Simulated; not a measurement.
**SrTeSe4 (built on the sites of a database entry of SrSO4): a soft mode frozen in**

Which phase does SrTeSe4 (built on the sites of a database entry of SrSO4) fall into along its unstable mode, and how much energy does it gain?

Method: DFT PBEsol, scalar-relativistic, plane waves, PAW.

The structure was built from a prototype and need not be the compound's stable phase.

**1. The structure**

The structure is cubic, space group F-43m (No. 216). The conventional cell has a = 10.037 Å, b = 10.037 Å, c = 10.037 Å, α = 90.00°, β = 90.00°, γ = 90.00°. Sr has 12 Se at 4.12 Å nearest. Nearest to Te lie 4 Se at 2.48 Å. Se has 1 Te at 2.48 Å and 3 Sr at 4.12 Å nearest. Farther neighbours and most contacts between anions are not listed.

**2. Response at finite wavevector**

The cell comes from relaxations at this level that are not shown. Stability and thermal properties need the whole zone. Linear response on a 2×2×2 q mesh gives force constants as far as a supercell of that size would.

input.yaml reads:

```yaml
crystal:
  lattice:
    - [0.0, 5.0184205995, 5.0184205995]
    - [5.0184205995, 0.0, 5.0184205995]
    - [5.0184205995, 5.0184205995, 0.0]
  atoms:
    - { symbol: Sr, position: [0.5, 0.5, 0.5] }
    - { symbol: Te, position: [0.0, 0.0, 0.0] }
    - { symbol: Se, position: [0.8574277345, 0.8574277345, 0.8574277345] }
    - { symbol: Se, position: [0.4277167966, 0.8574277345, 0.8574277345] }
    - { symbol: Se, position: [0.8574277345, 0.4277167966, 0.8574277345] }
    - { symbol: Se, position: [0.8574277345, 0.8574277345, 0.4277167966] }
kpoints:
  mp_grid: { grid: [6, 6, 6] }
hamiltonian:
  xc: pbesol
scf:
  occupations: { method: methfessel_paxton, width: 0.2 }
output:
  eigenvalues: true
phonons:
  method: dfpt
  qmesh: [2, 2, 2]
  temperatures: { t_max: 1000, t_step: 50 }
  qpath:
    path:
      - [[0.0, 0.0, 0.0], [-0.5, -0.5, 0.0], [-0.375, -0.375, 0.25]]
      - [[-0.375, 0.0, 0.375], [0.0, 0.0, 0.0], [0.0, 0.0, 0.5], [-0.5, -0.25, 0.25], [-0.5, -0.5, 0.0]]
    npoints: 10
```

Started as:

```
$ dft run input.yaml --threads 8 --pin off --max-ram 14336MiB --backend cpu --events-out ev --progress --plain --runs-dir out
```

Numbers of over 12 decimals in the logs are rounded to 6 here.

The log of the run:

```text
Warning: phonons: the dynamical matrix that this run interpolates holds no multipole term above the dipole-dipole one, and a site of this crystal is no centre of inversion, so its interpolated transverse optical and acoustic branches and sound speeds can stay off near Gamma, and the density of states and the thermodynamics with them. What a run solves at a wave vector of phonons.qpoints, Gamma apart, where the deck admits one, is free of this, and under fd what a larger phonons.supercell samples
Engine: dft, x86_64-unknown-linux-gnu
Pseudopotentials: kind: paw
Pseudopotential: Sr, paw, valence charge 10, recommended cutoff 420 eV (normal), Sr.paw
Pseudopotential: Te, paw, valence charge 16, recommended cutoff 420 eV (normal), Te.paw
Pseudopotential: Se, paw, valence charge 16, recommended cutoff 420 eV (normal), Se.paw
Functional definition: PBEsol
  exchange = pbesol_x
  correlation = pbesol_c
Crystal: 6 atoms, lattice volume = 252.773 Å³
Basis set: ecut = 420 eV, 4957 PW (Γ), exchange–correlation on 96×96×96 points (8 copies of the dense FFT grid, shifted against one another)
Bands: 54, of which v1, the nominal top of the filled ones, is band 45 counted from 1 (44 counted from 0)
Symmetry: 24 space group operations
k-points: 16 of 216 (time reversal used)
Non-local potential: Sr, projectors of the file, l = 0: 3, l = 1: 2, l = 2: 2
Non-local potential: Te, projectors of the file, l = 0: 2, l = 1: 2, l = 2: 2, l = 3: 2
Non-local potential: Se, projectors of the file, l = 0: 2, l = 1: 2, l = 2: 3, l = 3: 1
PAW form: soft (Blöchl's): semilocal exchange-correlation on the pseudo side does not see the compensation charge
PAW frozen core: Sr, regenerated for the run's functional, and the local potential with it (the file was generated under x = pbe(κ = 0.804, μ = 0.219515), c = pbe(β = 0.066725))
PAW frozen core: Te, regenerated for the run's functional, and the local potential with it (the file was generated under x = pbe(κ = 0.804, μ = 0.219515), c = pbe(β = 0.066725))
PAW frozen core: Se, regenerated for the run's functional, and the local potential with it (the file was generated under x = pbe(κ = 0.804, μ = 0.219515), c = pbe(β = 0.066725))
PAW one-centre angular grid: Sr, 110 points (default); XC on 64 Gauss nodes
PAW one-centre angular grid: Te, 590 points (default); XC on 64 Gauss nodes
PAW one-centre angular grid: Se, 590 points (default); XC on 64 Gauss nodes
Initial density: superposition of atomic densities (neutral atoms: chi_scale 0, normalization atom), corrected by the library's trained network
Initial wavefunctions: pseudopotential atomic-orbital guess
Functional: x = pbesol(κ = 0.804, μ = 0.123457), c = pbesol(β = 0.046)
SCF iter   1: F=—  HF=-32090.550624 eV  |F-HF|=—  |Δ(HF+E_count)|=         —  Δρ=3.02e-3  dr2=4.42e-2  ethr=1.77e-3  ⟨swp⟩=7.1  Hψ=3512  notcnv=0
preconditioner: auto → LDOS  [metal: Δε(μ)=0.050 eV  Ē_g=8.153 eV  σ=0.200 eV  W_gap=0.20  n_scr=58 (ndim 8)  ℏωp=13.2 eV  f_vac=0.266  D(μ)=4.56/eV (n_scr^D=26)  β→1.0]
SCF iter   2: F=—  HF=-32090.549242 eV  |F-HF|=—  |Δ(HF+E_count)|=   1.38e-3  S|Δr|=    0.00e0  Δρ=1.35e-3  dr2=1.11e-2  ethr=4.91e-5  ⟨swp⟩=2.0  Hψ=1315  notcnv=0  defer=1
SCF iter   3: F=—  HF=-32090.546277 eV  |F-HF|=—  |Δ(HF+E_count)|=   2.97e-3  S|Δr|=    0.00e0  Δρ=2.62e-4  dr2=2.64e-4  ethr=1.23e-5  ⟨swp⟩=2.0  Hψ=1159  notcnv=0  defer=1
SCF iter   4: F=—  HF=-32090.546300 eV  |F-HF|=—  |Δ(HF+E_count)|=   2.39e-5  S|Δr|=    0.00e0  Δρ=1.08e-4  dr2=5.38e-5  ethr=2.94e-7  ⟨swp⟩=2.0  Hψ=1082  notcnv=0  defer=1
SCF iter   5: F=—  HF=-32090.546323 eV  |F-HF|=—  |Δ(HF+E_count)|=   2.28e-5  S|Δr|=    0.00e0  Δρ=3.30e-5  dr2=2.91e-6  ethr=5.98e-8  ⟨swp⟩=2.0  Hψ=1057  notcnv=0  defer=1
SCF iter   6: F=—  HF=-32090.546232 eV  |F-HF|=—  |Δ(HF+E_count)|=   9.08e-5  S|Δr|=    0.00e0  Δρ=1.20e-5  dr2=3.33e-7  ethr=3.23e-9  ⟨swp⟩=2.0  Hψ=1184  notcnv=0  defer=1
SCF iter   7: F=—  HF=-32090.546233 eV  |F-HF|=—  |Δ(HF+E_count)|=   1.85e-7  S|Δr|=    0.00e0  Δρ=1.94e-6  dr2=1.70e-8  ethr=3.70e-10  ⟨swp⟩=2.0  Hψ=1165  notcnv=0  defer=1
SCF iter   8: F=—  HF=-32090.546233 eV  |F-HF|=—  |Δ(HF+E_count)|=   3.42e-9  S|Δr|=    0.00e0  Δρ=2.77e-7  dr2=2.22e-10  ethr=1.89e-11  ⟨swp⟩=3.0  Hψ=1669  notcnv=0  defer=1
SCF iter   9: F=—  HF=-32090.546233 eV  |F-HF|=—  |Δ(HF+E_count)|=  1.09e-10  S|Δr|=    0.00e0  Δρ=8.81e-8  dr2=1.15e-11  ethr=1.00e-12  ⟨swp⟩=3.0  Hψ=1642  notcnv=0  defer=1
SCF iter  10: F=-32090.546233 eV  HF=-32090.546233 eV  |F-HF|=0.00e0  |Δ(HF+E_count)|=  4.37e-11  S|Δr|=    0.00e0  Δρ=2.19e-8  dr2=1.25e-12  ethr=1.00e-12  ⟨swp⟩=12.5  Hψ=4760  notcnv=0
SCF 1 converged in 10 iterations: F = -32090.546233 eV  dr2 = 1.25e-12
  greatest PAW one-centre occupation: 1.000 electrons in one spin orbital (limit 2), on the Se atom at site 2 (counted from 0), in its partial waves of l = 2
Initial density: read from a saved state, or passed on in memory by an earlier SCF of this step, an earlier step, the calling program or the single point that the run made first
[...]
SCF iter   1: F=—  HF=-32090.546308 eV  |F-HF|=—  |Δ(HF+E_count)|=         —  Δρ=2.82e-6  dr2=1.52e-8  ethr=1.59e-6  ⟨swp⟩=3.0  Hψ=5368  notcnv=0
eigensolver tolerance schedule: the retry pair's looser diagonalisation over-reported the residual by 94314.76 of it (diagonalisation noise at an unbounded share of the residual, at the tolerance the schedule requests for it); recorded, not acted on — ethr = c·dr2/N_el stays at c = 1.0e-1
preconditioner: auto → LDOS  [metal: Δε(μ)=0.067 eV  Ē_g=8.070 eV  σ=0.200 eV  W_gap=0.27  n_scr=58 (ndim 8)  ℏωp=13.2 eV  f_vac=0.267  D(μ)=4.64/eV (n_scr^D=26)  β→1.0]
SCF iter   2: F=—  HF=-32090.546233 eV  |F-HF|=—  |Δ(HF+E_count)|=   7.53e-5  S|Δr|=    0.00e0  Δρ=3.30e-6  dr2=2.01e-8  ethr=1.69e-11  ⟨swp⟩=5.2  Hψ=3239  notcnv=0
SCF iter   3: F=—  HF=-32090.546233 eV  |F-HF|=—  |Δ(HF+E_count)|=   6.09e-9  S|Δr|=    0.00e0  Δρ=1.46e-6  dr2=4.03e-9  ethr=1.69e-11  ⟨swp⟩=2.1  Hψ=1259  notcnv=0
SCF iter   4: F=—  HF=-32090.546233 eV  |F-HF|=—  |Δ(HF+E_count)|=  2.76e-10  S|Δr|=    0.00e0  Δρ=1.08e-6  dr2=2.27e-9  ethr=4.48e-12  ⟨swp⟩=1.0  Hψ=864  notcnv=0
SCF iter   5: F=—  HF=-32090.546233 eV  |F-HF|=—  |Δ(HF+E_count)|=  2.36e-10  S|Δr|=    0.00e0  Δρ=8.12e-7  dr2=1.26e-9  ethr=2.52e-12  ⟨swp⟩=1.0  Hψ=864  notcnv=0
SCF iter   6: F=—  HF=-32090.546233 eV  |F-HF|=—  |Δ(HF+E_count)|=  1.16e-10  S|Δr|=    0.00e0  Δρ=6.05e-7  dr2=7.09e-10  ethr=1.40e-12  ⟨swp⟩=1.0  Hψ=864  notcnv=0
SCF iter   7: F=—  HF=-32090.546233 eV  |F-HF|=—  |Δ(HF+E_count)|=  1.09e-10  S|Δr|=    0.00e0  Δρ=3.35e-7  dr2=2.07e-10  ethr=1.00e-12  ⟨swp⟩=1.0  Hψ=864  notcnv=0
SCF iter   8: F=—  HF=-32090.546233 eV  |F-HF|=—  |Δ(HF+E_count)|=  1.46e-11  S|Δr|=    0.00e0  Δρ=3.52e-7  dr2=2.32e-10  ethr=1.00e-12  ⟨swp⟩=1.0  Hψ=864  notcnv=0
SCF iter   9: F=—  HF=-32090.546233 eV  |F-HF|=—  |Δ(HF+E_count)|=    0.00e0  S|Δr|=    0.00e0  Δρ=3.43e-7  dr2=2.22e-10  ethr=1.00e-12  ⟨swp⟩=1.0  Hψ=864  notcnv=0
SCF iter  10: F=-32090.546233 eV  HF=-32090.546233 eV  |F-HF|=1.09e-11  |Δ(HF+E_count)|=  4.73e-11  S|Δr|=    0.00e0  Δρ=2.40e-8  dr2=1.32e-12  ethr=1.00e-12  ⟨swp⟩=3.0  Hψ=2274  notcnv=0
SCF 2 converged in 10 iterations: F = -32090.546233 eV  dr2 = 1.32e-12
  greatest PAW one-centre occupation: 1.000 electrons in one spin orbital (limit 2), on the Se atom at site 4 (counted from 0), in its partial waves of l = 2
phonons: the bands overlap, so this run is a metal and interpolates without the dipole-dipole term. If the crystal is really an insulator or semiconductor, its LO-TO splitting is missing
NSCF: frozen V_eff on 16 k-points
NSCF: frozen V_eff on 68 k-points
DFPT response loops at q = (0, 0, 0) (fractional): preconditioner auto → none (partly filled bands, converged f_vac=0.267); β = 0.50; Broyden in place of MSR1
NSCF: frozen V_eff on 224 k-points
DFPT response loops at q = (0, 0, -0.5) (fractional): mixed as the last ones told, above
NSCF: frozen V_eff on 224 k-points
DFPT response loops at q = (0, -0.5, -0.5) (fractional): mixed as the last ones told, above
SCF converged after 10 iterations
Stability not checked: this state was not tested for a lower state beside it, because cold or Methfessel-Paxton smearing, or corrected tetrahedra, fill the levels in a way that the test cannot read (fill_not_monotonic; see scf.lower_state_search)
Free energy (F): -32090.546233 eV
Harris-Foulkes:  -32090.546233 eV  (|F-HF|=0.00e0)
Internal energy: -32090.537119 eV  (E = F + TS)
E sigma→0 (E₀):  -32090.543954 eV
Entropy (-TS):   -0.009114 eV (-1.519 meV/atom)
Fermi energy:    4.306042 eV
Step filling:    the computed levels leave a gap of 0.0061 eV = 0.0 smearing widths at the electron count; against every level under it full and every level over it empty, smearing changes F+E_penalty+E_count by -0.618 meV and its σ→0 estimate by +1.660 meV
--- Per-component energies (eV) ---
  E_band       = -2259.706931
  E_kinetic    = 894.286048
  E_local      = -16592.525431  (includes V_loc(G=0)·N_el)
  E_nonlocal   = -2474.360312
  E_hartree    = 8059.409081
  E_xc         = -705.275578
  E_vxc        = -653.678515  (∫ρ·V_xc dr)
  E_paw        = -14701.262480  (= ΣΔE_a)
  E_vpaw       = 447.755748  (= ΣTr[D̂ρ^β])
  E_aug_tail   = -0.002588  (compensation charges beyond the density's cutoff)
  E_ewald      = -6575.348823
  E_core_change = 4.542964  (= ΣΔE_core)
  E_smearing   = -0.009114  (= −TS)
  E_closure    = 0.000000  (closes the sum)
  Σ components = -32090.546233   (vs F -32090.546233, Δ=0.00e0)
--- Band table (eV; the first three rows and the last of 16) ---
  k-point 0: bands = [... 41 lower, 3.2477, 3.2477, 4.3696, 4.3696, 4.3696, 4.9996, 6.3293, 6.3293, ... 5 higher]
  k-point 1: bands = [... 41 lower, 3.0966, 3.5702, 4.1347, 4.1347, 4.3728, 5.3072, 6.5270, 6.6360, ... 5 higher]
  k-point 2: bands = [... 41 lower, 2.6603, 3.9014, 3.9014, 4.0404, 4.3793, 5.6688, 6.6849, 6.9445, ... 5 higher]
  k-point 15: bands = [... 41 lower, 2.6260, 3.3217, 3.5772, 3.7625, 5.9389, 6.2702, 6.6031, 6.8695, ... 5 higher]
--- Phonons (Γ-DFPT): 3 representative perturbations + reference (Σ response iterations 10) ---
  ASR residual: 6.023e-5 → 0.000e0 eV/Å²; symmetrization residual: 3.129e-5 eV/Å²
  ASR residual per site (eV/Å²): 2.89e-5 2.40e-5 6.02e-5 6.02e-5 6.02e-5 6.02e-5
  Γ frequencies (cm⁻¹): -121.59 -121.59 -121.59 -79.20 -79.20 -79.20 -30.37 -30.37 0.00 0.00 0.00 51.52 51.52 51.52 183.52 218.49 218.49 218.49
--- Phonons (arbitrary-q DFPT): 3 irreducible q on the 2×2×2 mesh ---
  q = [0.0000, 0.0000, 0.0000] (star 1, of the zone-centre solve; hermiticity 4.95e-6, symmetrization 7.52e-12): -121.59 -121.59 -121.59 -79.20 -79.20 -79.20 -30.37 -30.37 -0.00 -0.00 0.00 51.52 51.52 51.52 183.52 218.49 218.49 218.49
  q = [0.0000, 0.0000, -0.5000] (star 4, 5 solved perturbations in 384 linear systems a pass and spin channel, the states on 112 of 216 k-point pairs; hermiticity 2.67e-6, symmetrization 1.05e-6): -119.90 -102.08 -102.08 -78.84 -78.84 -59.17 -53.71 -53.71 28.63 28.63 29.48 56.65 56.65 100.12 179.52 221.46 221.46 231.96
  q = [0.0000, -0.5000, -0.5000] (star 3, 6 solved perturbations in 332 linear systems a pass and spin channel, the states on 112 of 216 k-point pairs; hermiticity 6.67e-6, symmetrization 3.34e-6): -104.68 -104.68 -95.30 -77.64 -77.62 -77.62 -62.55 -27.12 10.30 10.30 37.99 62.80 62.80 106.19 170.64 216.43 230.62 230.62
  sum rule: each row above includes the acoustic sum rule's correction from the zone centre's row sums; it moved no ω² by more than (0.63 cm⁻¹)²
  mesh force constants: q→R imaginary residual 3.07e-17; ASR residual 6.023e-5 → 0.000e0 eV/Å²; symmetrization residual 5.329e-15 eV/Å²
  interpolated dispersion: 62 rows × 18 modes
  density of states and harmonic sums: on the 12×12×12 q-mesh, interpolated from the force constants of a 2×2×2 supercell (no non-analytic term)
  largest difference from the sums on the solved wave vectors: F 2.50e-2 eV, S 2.80e-5 and C_V 1.94e-6 eV/K
  zero-point energy: 0.070454 eV/cell   skipped modes (ω ≤ 0): 601, of them read as no rigid motion or as one in doubt: 598 (8.351e0 modes/cell left out, lowest -121.59 cm⁻¹)   left out of the sums: 4.64e-1 of the cell's modes: C_V's classical limit lies that fraction below 3 k_B per atom; for a crystal, a wire or a layer, F and S can be off by more, and a phonons.interpolated_qmesh denser along its periods is the remedy for the sampling
```

Run time: 2.1 min. Hardware: 8 threads of Intel Xeon Platinum 8488C (Sapphire Rapids), shared host; peak memory 3.9 GiB; 15 min of CPU time.

In the SCF lines HF is the Harris–Foulkes energy and dr2 the Hartree energy of the density residual, in eV; the loop may stop once dr2 is under the threshold and the program's other checks hold. Hψ counts applications of the Hamiltonian.

Numbers from this step:

| Item | Value |
| --- | --- |
| volume per atom | 42.13 Å³ |
| gap on the k-mesh | 0 eV |
| sum-rule residual before enforcement | 6.02e-5 eV/Å² |
| lowest frequency on the path | -121.6 cm⁻¹ |
| point group | -43m |
| highest frequency on the path or at a solved wavevector | 232.4 cm⁻¹ |
| highest optical mode at the zone centre (no LO-TO term) | 218.5 cm⁻¹ |
| lowest optical zone-centre mode | -121.6 cm⁻¹ |
| lowest mode on the q mesh (acoustic modes at Γ apart) | -121.6 cm⁻¹ |

Frequencies (cm⁻¹) solved at each irreducible wavevector; negative means imaginary. Frequencies by wavevector, by row:

| q in reciprocal lattice units | star | mode 1 | mode 2 | mode 3 | mode 4 | mode 16 | mode 17 | mode 18 |
| --- | --- | --- | --- | --- | --- | --- | --- | --- |
| 0 0 0 | 1 | -121.6 | -121.6 | -121.6 | -79.2 | 218.5 | 218.5 | 218.5 |
| 0 0 -0.5 | 4 | -119.9 | -102.1 | -102.1 | -78.8 | 221.5 | 221.5 | 232 |
| 0 -0.5 -0.5 | 3 | -104.7 | -104.7 | -95.3 | -77.6 | 216.4 | 230.6 | 230.6 |

Interpolated from a 2×2×2 q mesh. The phonon branches at the labelled points (cm⁻¹):

| point | branch 1 | branch 2 | branch 3 | branch 4 | branch 15 | branch 16 | branch 17 | branch 18 |
| --- | --- | --- | --- | --- | --- | --- | --- | --- |
| Γ | -122 | -122 | -122 | -79 | 184 | 218 | 218 | 218 |
| halfway | -114 | -114 | -111 | -78 | 181 | 217 | 225 | 225 |
| X | -105 | -105 | -95 | -78 | 171 | 216 | 231 | 231 |
| halfway | -106 | -104 | -96 | -79 | 171 | 217 | 230 | 231 |
| U | -108 | -102 | -98 | -80 | 173 | 219 | 227 | 232 |
| jump to K | -108 | -102 | -98 | -80 | 173 | 219 | 227 | 232 |
| halfway | -118 | -114 | -108 | -83 | 182 | 219 | 222 | 227 |
| Γ | -122 | -122 | -122 | -79 | 184 | 218 | 218 | 218 |
| halfway | -121 | -113 | -113 | -81 | 183 | 220 | 220 | 225 |
| L | -120 | -102 | -102 | -79 | 180 | 222 | 222 | 232 |
| halfway | -114 | -102 | -101 | -80 | 176 | 220 | 224 | 232 |
| W | -106 | -104 | -97 | -80 | 172 | 219 | 229 | 230 |
| halfway | -106 | -104 | -96 | -80 | 171 | 218 | 230 | 231 |
| X | -105 | -105 | -95 | -78 | 171 | 216 | 231 | 231 |

Symmetry leaves 3 wavevectors to solve. The lowest mode among them, the acoustic zeros apart, lies at Γ and is imaginary, 121.6i cm⁻¹, so the energy falls along it.

**3. The mode frozen in, largest atomic shift 0 Å**

The mode followed lies at Γ with frequency 121.6i cm⁻¹ and is 3-fold degenerate, the softest among the wavevectors solved. At small amplitude the distorted cell has space group no. 82 by a symmetry search on the positions. The undistorted cell that holds it gives the zero of energy on the same k mesh.

input.yaml, the sections that differ from step 2:

```yaml
output:
  forces: true
  stress: true
  eigenvalues: true
# crystal, kpoints, hamiltonian, scf: as in step 2
# phonons: removed
```

The log of the run:

```text
[...]
Crystal: 6 atoms, lattice volume = 252.773 Å³
Basis set: ecut = 420 eV, 4957 PW (Γ), exchange–correlation on 96×96×96 points (8 copies of the dense FFT grid, shifted against one another)
Bands: 54, of which v1, the nominal top of the filled ones, is band 45 counted from 1 (44 counted from 0)
Symmetry: 24 space group operations
[...]
k-points: 16 of 216 (time reversal used)
[...]
k-point 0: bands = [... 41 lower, 3.2476, 3.2476, 4.3696, 4.3696, 4.3696, 4.9996, 6.3292, 6.3292, ... 5 higher]
  k-point 1: bands = [... 41 lower, 3.0965, 3.5702, 4.1347, 4.1347, 4.3728, 5.3072, 6.5270, 6.6359, ... 5 higher]
  k-point 2: bands = [... 41 lower, 2.6603, 3.9014, 3.9014, 4.0404, 4.3792, 5.6688, 6.6849, 6.9445, ... 5 higher]
  k-point 15: bands = [... 41 lower, 2.6260, 3.3217, 3.5771, 3.7625, 5.9389, 6.2701, 6.6031, 6.8696, ... 5 higher]
[key lines of the parts left out:]
SCF converged after 7 iterations
Free energy (F): -32090.546233 eV
Fermi energy:    4.306000 eV
P = ⅓ Tr σ = 0.0006 GPa (0.006 kbar)
```

Wall time 1.6 s (8 threads); peak memory 0.95 GiB; 10 s of CPU time.

Numbers from this step:

| Item | Value |
| --- | --- |
| pressure | 5.92e-4 GPa |
| energy from the undistorted cell | 0 meV/atom |

The run ends at a pressure of 0.00 GPa.

**4. The mode frozen in, largest atomic shift 0.6 Å**

The atoms are moved along the unstable eigenvector, the largest shift by 0.6 Å, with the cell fixed.

input.yaml, the sections that differ from step 3:

```yaml
crystal:
  lattice:
    - [0.0, 5.0184205995, 5.0184205995]
    - [5.0184205995, 0.0, 5.0184205995]
    - [5.0184205995, 5.0184205995, 0.0]
  atoms:
    - { symbol: Sr, position: [0.5, 0.5, 0.5] }
    - { symbol: Te, position: [0.0, 0.0, 0.0] }
    - { symbol: Se, position: [0.8574277345, 0.9419690877, 0.7728863812] }
    - { symbol: Se, position: [0.4277167966, 0.7728863812, 0.9419690877] }
    - { symbol: Se, position: [0.9419690877, 0.4277167966, 0.8574277345] }
    - { symbol: Se, position: [0.7728863812, 0.8574277345, 0.4277167966] }
# kpoints, hamiltonian, scf, output: as in step 3
```

The log of the run:

```text
[...]
Crystal: 6 atoms, lattice volume = 252.773 Å³
Basis set: ecut = 420 eV, 4957 PW (Γ), exchange–correlation on 96×96×96 points (8 copies of the dense FFT grid, shifted against one another)
Bands: 54, of which v1, the nominal top of the filled ones, is band 45 counted from 1 (44 counted from 0)
Symmetry: 4 space group operations
[...]
k-points: 36 of 216 (time reversal used)
[...]
k-point 0: bands = [... 41 lower, 2.7152, 3.1321, 3.7714, 3.7714, 4.0648, 5.6967, 5.7493, 6.2615, ... 4 higher]
  k-point 1: bands = [... 41 lower, 2.6164, 3.0053, 3.6302, 3.7299, 4.3266, 5.6219, 5.9300, 6.3811, ... 4 higher]
  k-point 2: bands = [... 41 lower, 2.5085, 2.9509, 3.3751, 3.7232, 4.5037, 5.7411, 6.2905, 6.5807, ... 4 higher]
  k-point 35: bands = [... 41 lower, 2.5648, 2.9559, 3.1641, 3.5720, 4.9429, 5.7498, 6.1746, 7.0405, ... 4 higher]
[key lines of the parts left out:]
SCF converged after 8 iterations
Free energy (F): -32091.820097 eV
Fermi energy:    3.840702 eV
P = ⅓ Tr σ = -2.9909 GPa (-29.909 kbar)
```

It took 3.6 s on 8 threads; peak memory 1.1 GiB.

Numbers from this step:

```yaml
pressure: -2.991 GPa
gap_on_the_k_mesh: 0.2757 eV
energy_from_the_undistorted_cell: -213.4 meV/atom
```

The energy, extrapolated to zero smearing, is -213.42 meV/atom against the undistorted cell.

The run ends at a pressure of -2.99 GPa, with forces up to 0.49 eV/Å.

(Part 1 of 3 ends here.)

[Logs are printed without paths, hosts, clocks, repeated set-up lines and the standing remarks that a program may print on its own settings, such as how far it seeks lower states.]

[Hosts, paths, dates, database ids (printed as entryN), source tags and the programs' standing remarks are cut or masked in the printed files.]
